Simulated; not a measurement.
# Scatterers in a linear Au chain, part 2 of 4

Which defect blocks the current most, and in which spin?

DFT PBEsol, plane waves, PAW; relaxation of a chain's period (the session's first sound run).

So far. Step 2 (The relaxed wire): The cell's length comes to 2.530 Å with no moment. Step 3 (The perfect wire): At the computed energy nearest the Fermi level there are 1 channel a spin, and the thermal average gives 1.85 G₀.

**4. Relaxing the junction, 13 atoms**

This step: DFT PBEsol, plane waves, PAW; relaxation of a junction in a chain, ends held.

System of this step: linear Au chain, two Au replaced by Na, 2 periods apart. The cell holds 13 atoms: 11 Au and 2 Na. Its edges and angles: a = 7.500 Å, b = 7.500 Å, c = 33.965 Å, α = 90.0°, β = 90.0°, γ = 90.0°. Regions: held atoms, 8 atoms (8 Au); free atoms, 5 atoms (3 Au and 2 Na). Vacuum lies along a and b. The structure's axis is c.

5 atoms at the defect are free to relax, while 8 stay where the perfect chain has them, so that the ends still repeat as a lead.

The input, input.yaml:

```yaml
crystal:
  lattice:
    - [7.5, 0.0, 0.0]
    - [0.0, 7.5, 0.0]
    - [0.0, 0.0, 33.9648]
  atoms:
    - { symbol: Au, position: [0.5, 0.5, 0.0] }
    - { symbol: Au, position: [0.5, 0.5, 0.074477106] }
    - { symbol: Au, position: [0.5, 0.5, 0.148954211] }
    - { symbol: Au, position: [0.5, 0.5, 0.223431317] }
    - { symbol: Au, position: [0.5, 0.5, 0.297908423] }
    - { symbol: Na, position: [0.5, 0.5, 0.380334935] }
    - { symbol: Au, position: [0.5, 0.5, 0.462761447] }
    - { symbol: Na, position: [0.5, 0.5, 0.545187959] }
    - { symbol: Au, position: [0.5, 0.5, 0.627614471] }
    - { symbol: Au, position: [0.5, 0.5, 0.702091577] }
    - { symbol: Au, position: [0.5, 0.5, 0.776568683] }
    - { symbol: Au, position: [0.5, 0.5, 0.851045789] }
    - { symbol: Au, position: [0.5, 0.5, 0.925522894] }
kpoints:
  mp_grid: { grid: [1, 1, 2] }
scf:
  occupations: { method: fermi_dirac, width: 0.05 }
hamiltonian:
  xc: pbesol
relax:
  constraints: [{ sites: [0, 1, 2, 3, 9, 10, 11, 12] }]
  f_tol: 0.03
  max_steps: 40
```

The run is started by

```bash
$ dft run input.yaml --threads 4 --pin off --max-ram 8192MiB --backend cpu --events-out ev --progress --plain --runs-dir out
```

Numbers of over 12 decimals in the logs are rounded to 6 here.

What it wrote:

```text
[...]
Crystal: 13 atoms, lattice volume = 1910.520 Å³
Basis set: ecut = 420 eV, 37393 PW (Γ), exchange–correlation on 108×108×480 points (8 copies of the dense FFT grid, shifted against one another)
Bands: 137, of which v1, the nominal top of the filled ones, is band 114 counted from 1 (113 counted from 0)
Symmetry: 16 space group operations
[...]
k-points: 2
[...]
SCF iter   1: F=—  HF=-146009.941339 eV  |F-HF|=—  |Δ(HF+E_count)|=         —  Δρ=2.79e-3  dr2=1.23e0  ethr=1.77e-3  ⟨swp⟩=8.0  Hψ=1155  notcnv=0  defer=5
[...]
SCF iter  12: F=-146009.850991 eV  HF=-146009.851003 eV  |F-HF|=1.18e-5  |Δ(HF+E_count)|=   1.77e-7  Δρ=1.84e-5  dr2=1.49e-5  ethr=9.91e-9  ⟨swp⟩=4.0  Hψ=764  notcnv=0
smearing: bands 112 to 113 share 3.148 electrons (they would hold 3.000 with every lower band full and every higher one empty; bands counted from 0; each is filled to between 0.7869 and 0.7870 of a full level; at each k-point the levels lie within 8.6e-12 eV, against a smearing width of 0.0500 eV). The entropy term TS of this state is 0.1378 eV
SCF 1 converged in 12 iterations: F = -146009.850991 eV  dr2 = 1.49e-5
[...]
relax step   1: F+E_penalty+E_count = -146009.85099120 eV  Δ(F+E_penalty+E_count) = +0.000e0 eV  max|allowed force component| = 1.652e-1 eV/Å  Δτ_max = 0.0000 Å  (12 SCF iters, dr2 threshold 2.25e-5 eV, accepted)
[...]
SCF iter   8: F=-146009.856556 eV  HF=-146009.856557 eV  |F-HF|=1.02e-6  |Δ(HF+E_count)|=   5.34e-8  Δρ=5.36e-6  dr2=1.31e-6  ethr=7.52e-10  ⟨swp⟩=4.0  Hψ=838  notcnv=0
[...]
SCF 2 converged in 8 iterations: F = -146009.856556 eV  dr2 = 1.31e-6
relax step   2: F+E_penalty+E_count = -146009.85655570 eV  Δ(F+E_penalty+E_count) = -5.564e-3 eV  max|allowed force component| = 8.133e-2 eV/Å  Δτ_max = 0.0283 Å  (8 SCF iters, dr2 threshold 1.71e-6 eV, accepted)
SCF iter   1: F=—  HF=-146009.858748 eV  |F-HF|=—  |Δ(HF+E_count)|=         —  Δρ=1.15e-4  dr2=1.29e-3  ethr=1.39e-6  ⟨swp⟩=3.5  Hψ=474  notcnv=0  defer=31
[...]
SCF iter   8: F=-146009.857344 eV  HF=-146009.857344 eV  |F-HF|=2.18e-8  |Δ(HF+E_count)|=   7.60e-8  Δρ=1.26e-6  dr2=7.68e-8  ethr=4.41e-11  ⟨swp⟩=4.0  Hψ=721  notcnv=0
[...]
SCF 3 converged in 8 iterations: F = -146009.857344 eV  dr2 = 7.68e-8
[...]
relax step   3: F+E_penalty+E_count = -146009.85734437 eV  Δ(F+E_penalty+E_count) = -7.887e-4 eV  max|allowed force component| = 1.331e-2 eV/Å  Δτ_max = 0.0064 Å  (8 SCF iters, accepted)
SCF converged after 8 iterations
Free energy (F): -146009.857344 eV
[...]
Internal energy: -146009.719401 eV  (E = F + TS)
E sigma→0 (E₀):  -146009.788373 eV
Entropy (-TS):   -0.137943 eV (-10.611 meV/atom)
Fermi energy:    -3.251477 eV
[...]
--- Forces (eV/Å), atoms counted from 1 ---
  atom   1  Au     0.00000000    -0.00000000     0.15841351
  atom   2  Au    -0.00000000     0.00000000    -0.19445542
  atom   3  Au    -0.00000000     0.00000000     0.08472441
  atom   4  Au    -0.00000000    -0.00000000     0.07756576
  atom   5  Au     0.00000000     0.00000000    -0.01331290
  atom   6  Na     0.00000000    -0.00000000     0.01227031
  atom   7  Au    -0.00000000     0.00000000     0.00000000
  atom   8  Na     0.00000000     0.00000000    -0.01227031
  atom   9  Au     0.00000000    -0.00000000     0.01331290
  atom  10  Au    -0.00000000     0.00000000    -0.07756576
  atom  11  Au     0.00000000     0.00000000    -0.08472441
  atom  12  Au    -0.00000000     0.00000000     0.19445542
  atom  13  Au     0.00000000     0.00000000    -0.15841351
  max |Σ_I F_I| component: 2.78e-17 eV/Å
--- Relaxed structure (3 steps of the walk, 3 accepted, 0 SCFs on fresh bases) ---
  F+E_penalty+E_count = -146009.85734437 eV   max|allowed force component| = 1.331e-2 eV/Å
  atoms:
    - { symbol: Au, position: [0.5, 0.5, 7.692309236165902e-11] }
    - { symbol: Au, position: [0.5, 0.5, 0.074477] }
    - { symbol: Au, position: [0.5, 0.5, 0.148954] }
    - { symbol: Au, position: [0.5, 0.5, 0.223431] }
    - { symbol: Au, position: [0.5, 0.5, 0.298553] }
    - { symbol: Na, position: [0.5, 0.5, 0.381219] }
    - { symbol: Au, position: [0.5, 0.5, 0.462761] }
    - { symbol: Na, position: [0.5, 0.5, 0.544304] }
    - { symbol: Au, position: [0.5, 0.5, 0.626970] }
    - { symbol: Au, position: [0.5, 0.5, 0.702092] }
    - { symbol: Au, position: [0.5, 0.5, 0.776569] }
    - { symbol: Au, position: [0.5, 0.5, 0.851046] }
    - { symbol: Au, position: [0.5, 0.5, 0.925523] }
```

The job ended after 23 s (4 threads of Arm Neoverse V2, shared host; peak memory 2.5 GiB; 87 s of CPU time).

The steps of the relaxation:

```csv
step,energy less that of the first step (eV),largest force component (eV/Å)
1,0.0000,0.1652
2,-0.0056,0.0813
3,-0.0064,0.0133
```

Forces are held to the 16 operations that the run works with; a distortion that breaks them can't arise in this run.

The atoms that moved most (Å):

```csv
atom,dx,dy,dz,length
Na6,0.000,0.000,0.030,0.030
Na8,0.000,0.000,-0.030,0.030
Au5,0.000,0.000,0.022,0.022
Au9,0.000,0.000,-0.022,0.022
```

This step gave:

* energy at zero smearing: -146009.7884 eV

The largest force component on a free atom ends at 0.013 eV/Å, under the limit of 0.03. The first Na ends nearest to Au at 2.77 Å and Au at 2.81 Å.

**5. Transmission between the leads, 13 atoms**

This step: DFT PBEsol, plane waves, PAW; transmission of a junction in a chain.

The cell is now read as a scatterer between two semi-infinite leads, named by two sites one period apart. The scattering states in its self-consistent potential are matched to the leads' states at each energy. One point across is taken, as for a wire in vacuum.

The input, input.yaml:

```yaml
crystal:
  lattice:
    - [7.5, 0.0, 0.0]
    - [0.0, 7.5, 0.0]
    - [0.0, 0.0, 33.9648]
  atoms:
    - { symbol: Au, position: [0.5, 0.5, 1.0e-10] }
    - { symbol: Au, position: [0.5, 0.5, 0.0744771056] }
    - { symbol: Au, position: [0.5, 0.5, 0.1489542111] }
    - { symbol: Au, position: [0.5, 0.5, 0.2234313171] }
    - { symbol: Au, position: [0.5, 0.5, 0.2985526925] }
    - { symbol: Na, position: [0.5, 0.5, 0.3812191099] }
    - { symbol: Au, position: [0.5, 0.5, 0.4627614471] }
    - { symbol: Na, position: [0.5, 0.5, 0.5443037843] }
    - { symbol: Au, position: [0.5, 0.5, 0.6269702017] }
    - { symbol: Au, position: [0.5, 0.5, 0.7020915771] }
    - { symbol: Au, position: [0.5, 0.5, 0.7765686831] }
    - { symbol: Au, position: [0.5, 0.5, 0.8510457886] }
    - { symbol: Au, position: [0.5, 0.5, 0.9255228941] }
kpoints:
  mp_grid: { grid: [1, 1, 4] }
scf:
  occupations: { method: fermi_dirac, width: 0.05 }
hamiltonian:
  xc: pbesol
output:
  transmission:
    e_range: [-2, 2]
    de: 0.035
    kmesh: [1, 1]
    reduced_basis: true
    leads: [[12, 0]]
  dos: { projected: true, e_range: [-4, 3] }
  write_potential: true
  write_density: true
  volumetric_format: npy
  elf: true
```

What it wrote:

```text
[...]
Crystal: 13 atoms, lattice volume = 1910.520 Å³
Basis set: ecut = 420 eV, 37393 PW (Γ)
Bands: 137, of which v1, the nominal top of the filled ones, is band 114 counted from 1 (113 counted from 0)
Symmetry: 16 space group operations
[...]
k-points: 3 of 4
[...]
SCF iter   1: F=—  HF=-146009.960913 eV  |F-HF|=—  |Δ(HF+E_count)|=         —  Δρ=2.87e-3  dr2=1.40e0  ethr=1.77e-3  ⟨swp⟩=8.0  Hψ=1813  notcnv=0  defer=5
[...]
SCF iter  18: F=-146009.858341 eV  HF=-146009.858341 eV  |F-HF|=5.27e-9  |Δ(HF+E_count)|=   2.91e-7  Δρ=1.44e-6  dr2=9.85e-8  ethr=4.41e-11  ⟨swp⟩=13.7  Hψ=1804  notcnv=0
[...]
SCF 1 converged in 18 iterations: F = -146009.858341 eV  dr2 = 9.85e-8
[...]
transmission: 43 of 258 steps passed
transmission: 86 of 258 steps passed
[...]
transmission: 258 of 258 steps passed
WARN: The output density's exchange-correlation potential varies sharply where the density is thin. Do not read a vacuum level from v_tot or v_xc, or from such a field of the output density. On a cell that repeats whose density bears no net charge and no dipole along the vacuum's axis use v_es (v_loc + v_h of the components); under efield.dipole_correction with no amplitude use v_es + v_field, which holds any externa [...]
SCF converged after 18 iterations
Free energy (F): -146009.858341 eV
[...]
Internal energy: -146009.720437 eV  (E = F + TS)
E sigma→0 (E₀):  -146009.789389 eV
Entropy (-TS):   -0.137904 eV (-10.608 meV/atom)
Fermi energy:    -3.251892 eV
[...]
--- Band table (eV) ---
  k-point 0: bands = [... 110 lower, -3.4678, -3.4035, -3.3173, -3.3173, -2.8770, -2.0647, -0.8960, -0.7281, ... 19 higher]
  k-point 1: bands = [... 110 lower, -3.4619, -3.3965, -3.3173, -3.3173, -2.8993, -2.0140, -1.1218, -0.4386, ... 19 higher]
  k-point 2: bands = [... 110 lower, -3.4573, -3.3882, -3.3173, -3.3173, -2.9212, -1.9568, -1.2524, -0.1339, ... 19 higher]
--- Transmission ---
  basis      : 497 plane waves across, 43 finite elements along
  points     : 1, standing for a mesh of 1 x 1
[...]
crystal 0  : Au1, at the sites [12, 0], period 2.5296 Å, over 20.24 Å; its Hamiltonian steps by up to 59.2 meV: too much for a lead, lay more layers or, if its atoms are ordered, name the step of that order
[...]
filled         : 11.9 meV over the level at which it is neutral
    channels       : 3.000000e0 a spin
[...]
junction   : crystal 0 to crystal 0, -0.57 to 30.87 Å
    transmission   : 1.099807e-2 a spin
    error estimate : 3.469246e-6 a spin from the reduction of the transverse basis, at the most 5.275836e-4 at -0.880000 eV
    conductance    : 1.5192e12 S/m² at 300 K (1.5158e12 on every other energy)
    error estimate : 0.2 % from the energy spacing and 0.1 % from band edges of the leads and from resonances (wavevectors taken as independent; lower de), 0.0 % from the reduction of the transverse basis, 15.1 % from the steps of its leads' Hamiltonians or their offsets (lay more layers), 1.5 % from the distance to neutral
    resistance     : 6.5448e-1 Ω µm² beyond half of each lead's own
```

It took 70 s on 4 threads; peak memory 3.4 GiB.

Numbers from this step:

```
energy at zero smearing                                      : -146009.7894 eV
transmission at the energy nearest the Fermi level, one spin : 0.01100
channels at the energy nearest the Fermi level, one spin     : 3
step of the lead's Hamiltonian                               : 59.2 meV
conductance of the junction                                  : 0.01103 G₀
```

The transmission, one spin by energy, zero at the Fermi level:

energy (eV), log10 transmission, one spin and a bar from the least value:
```
   -2.000       -1.5 ####################
   -1.895       -2.5 #############
   -1.790       -2.9 ##########
   -1.685       -3.2 ########
   -1.615       -3.4 #######
   -1.510       -3.6 ######
   -1.405       -3.9 ####
   -1.300       -4.4 #
   -1.195       -4.5 
   -1.090       -2.3 ###############
   -0.985       -1.5 ####################
   -0.915       -0.8 #########################
   -0.880        0.0 ##############################
   -0.810       -1.4 #####################
   -0.705       -2.1 ################
   -0.600       -2.3 ###############
   -0.495       -2.3 ###############
   -0.390       -2.2 ###############
   -0.285       -2.1 ################
   -0.215       -2.0 #################
   -0.110       -1.9 #################
   -0.005       -2.0 #################
    0.100       -2.0 #################
    0.205       -2.0 ################
    0.310       -2.0 ################
    0.415       -2.0 ################
    0.485       -2.0 #################
    0.590       -2.0 #################
    0.695       -1.9 #################
    0.800       -1.9 #################
    0.905       -1.8 ##################
    1.010       -1.7 ##################
    1.115       -1.6 ###################
    1.185       -1.6 ###################
    1.290       -1.5 ####################
    1.395       -1.4 #####################
    1.500       -1.3 ######################
    1.605       -1.1 ######################
    1.710       -1.0 #######################
    1.815       -0.8 ########################
    1.885       -0.8 #########################
```

Open channels of the lead, one spin against energy, zero at the Fermi level:

```csv
energy (eV),"open channels of the lead, one spin"
-2.000,3
-1.790,3
-1.615,3
-1.405,5
-1.195,6
-0.985,6
-0.810,4
-0.600,4
-0.390,4
-0.215,4
-0.005,3
0.205,1
0.415,1
0.590,1
0.800,1
1.010,1
1.185,1
1.395,1
1.605,1
1.815,1
```

Projected DOS an atom over height of the atomic layer and energy from the Fermi level. Layers: Au Au Au Au Au Na Au Na Au Au Au Au Au (hydrogen named only where alone); broadened by a Gaussian of 0.15 eV, since few k-points sample the long cell.

Ten even steps from '_' (0.0 states/eV) to '@' (11.2 states/eV), each cell a mean:
```
__________________________
__________________________
__________________________
__________________________
__________________________
__....______________....__
::::==::..______..::==::::
....--::..______..::--....
::..::::::__..__::::::..::
==--**====__--__====**--==
****++**@@__##__@@**++****
++##--++##__@@__##++--##++
----::::--__@@__--::::----
......__::__++__::__......
________..__--__..________
__..__....______....__..__
......::..______..::......
..::::....______....::::..
......______________......
__________________________
__________________________
__________________________
```
Columns: height of the atomic layer (Å) from 3.4e-9 to 31.4 (not evenly spaced); rows upwards: energy from the Fermi level (eV) from -3.98 to 1.47.

ELF in the ca plane at fractional y = 0.500, with atoms of Au and Na within 0.2 Å of it. It is the smooth field of the valence electrons, not physical close to the nuclei.

Ten even steps from '0' (0.00) to '9' (0.86), each cell a mean:
```
00000000000000000000000000000000267310000000
00000000000000000000000000000001122210000000
00000000000000000011110000000011122211000000
00001100000000000111111000000112222222100000
00112210001111001222222100000223333332210000
11123321112222112233332100000233333333310000
21234432223333222344433100000234444444300000
22345543234554223455433102420134455444201431
32356653246665324666532026662034566644115664
32468863346886324688642046354034688654126346
32467753246775324677642036563034677654116555
32356643235664223566533014651134566544203652
22344432223443223444433100100134444444200110
11233332122332112333333100000233344333300000
10122221011221111233322100000233333333210000
00011110000110000122221100000122233222100000
00000000000000000011111000000011222221100000
00000000000000000001000000000001122211000000
00000000000000000000000000000000234210000000
00000000000000000000000000000000289410000000
```
Columns run along c (16.0 Å, from fractional 0.10 to 0.58 of the cell), rows up along a (7.5 Å). Atoms in or near the plane, at fractional coordinates: Au at (0.15, 0.50), Au at (0.22, 0.50), Au at (0.30, 0.50), Na at (0.38, 0.50), Au at (0.46, 0.50), Na at (0.54, 0.50).

Valence density in the ca plane at fractional y = 0.500, with atoms of Au and Na within 0.2 Å of it. It is the smooth field of the valence electrons, not physical close to the nuclei.

Ten steps, logarithmic in the rise over the least value, from '0' (0 e/Å³) to '9' (18 e/Å³), each cell a mean:
```
00000000000000000000000000000000000000000000
00000000000000000000000000000000000000000000
00000000000000000000000000000000000000000000
00000000000000000000000000000000000000000000
00000000000000000000000000000000000000000000
00000000000000000000000000000000000000000000
10112211011221101122110000000001122110000000
21245532124553212455320001210012355421001220
32468763246876324687631025762113678742115773
43589974358997435899741138984114799852127995
32578864357886324788731137973113688752126984
22356642235664223566521013531012466531002441
11123321112332111233210000000001233211000000
00011100001110000111100000000000111100000000
00000000000000000000000000000000000000000000
00000000000000000000000000000000000000000000
00000000000000000000000000000000000000000000
00000000000000000000000000000000000000000000
00000000000000000000000000000000000000000000
00000000000000000000000000000000000000000000
```
Columns run along c (16.0 Å, from fractional 0.10 to 0.58 of the cell), rows up along a (7.5 Å). Atoms in or near the plane, at fractional coordinates: Au at (0.15, 0.50), Au at (0.22, 0.50), Au at (0.30, 0.50), Na at (0.38, 0.50), Au at (0.46, 0.50), Na at (0.54, 0.50).

Electrostatic potential energy in the ca plane at fractional y = 0.500, with atoms of Au and Na within 0.2 Å of it. With pseudopotentials it is smooth inside the atoms' cores, unlike the true potential.

Ten even steps from '0' (-51 eV) to '9' (3 eV), each cell a mean:
```
99999999999999999999999999999999999999999999
99999999999999999999999999999999999999999999
99999999999999999999999999999999999999999999
99999999999999999999999999999999999999999999
99999999999999999999999999999999999999999999
99999999999999999999999999999999999999999999
99998899999889999988999998889999988999998888
89864578986457898645789987778998754689988778
78610037861003786100278874137887300168885226
57400005740001684000068861006886100048872004
68500016850001685000168862016886100048873005
88741258874125887412589886568898521479987557
99987789998778999877899988888999877899988888
99999999999999999999999999899999999999999889
99999999999999999999999999999999999999999999
99999999999999999999999999999999999999999999
99999999999999999999999999999999999999999999
99999999999999999999999999999999999999999999
99999999999999999999999999999999999999999999
99999999999999999999999999999999999999999999
```
Columns run along c (16.0 Å, from fractional 0.10 to 0.58 of the cell; values clipped at the 3rd and 97th percentile), rows up along a (7.5 Å). Atoms in or near the plane, at fractional coordinates: Au at (0.15, 0.50), Au at (0.22, 0.50), Au at (0.30, 0.50), Na at (0.38, 0.50), Au at (0.46, 0.50), Na at (0.54, 0.50).

By hand: the program gives 1.5192 × 10^12 S/m² over the cell's cross-section of 56.25 Å² = 5.625 × 10^-19 m², so one cell conducts 8.546 × 10^-7 S. Divided by G0 = 2e²/h = 7.748 × 10^-5 S this is 0.0110 G0, a resistance of 1170 kΩ.

The conductance is 0.0110 G₀, with 3 channels a spin open in the lead. The lead's Hamiltonian steps by 59.2 meV, which the program calls too much for a lead. The largest term of the program's error estimate is 15 %.

(Part 2 of 4 ends here.)

[Logs are printed without paths, hosts, clocks, repeated set-up lines and the standing remarks that a program may print on its own settings, such as how far it seeks lower states.]

[Hosts, paths, dates, database ids (printed as entryN), source tags and the programs' standing remarks are cut or masked in the printed files.]
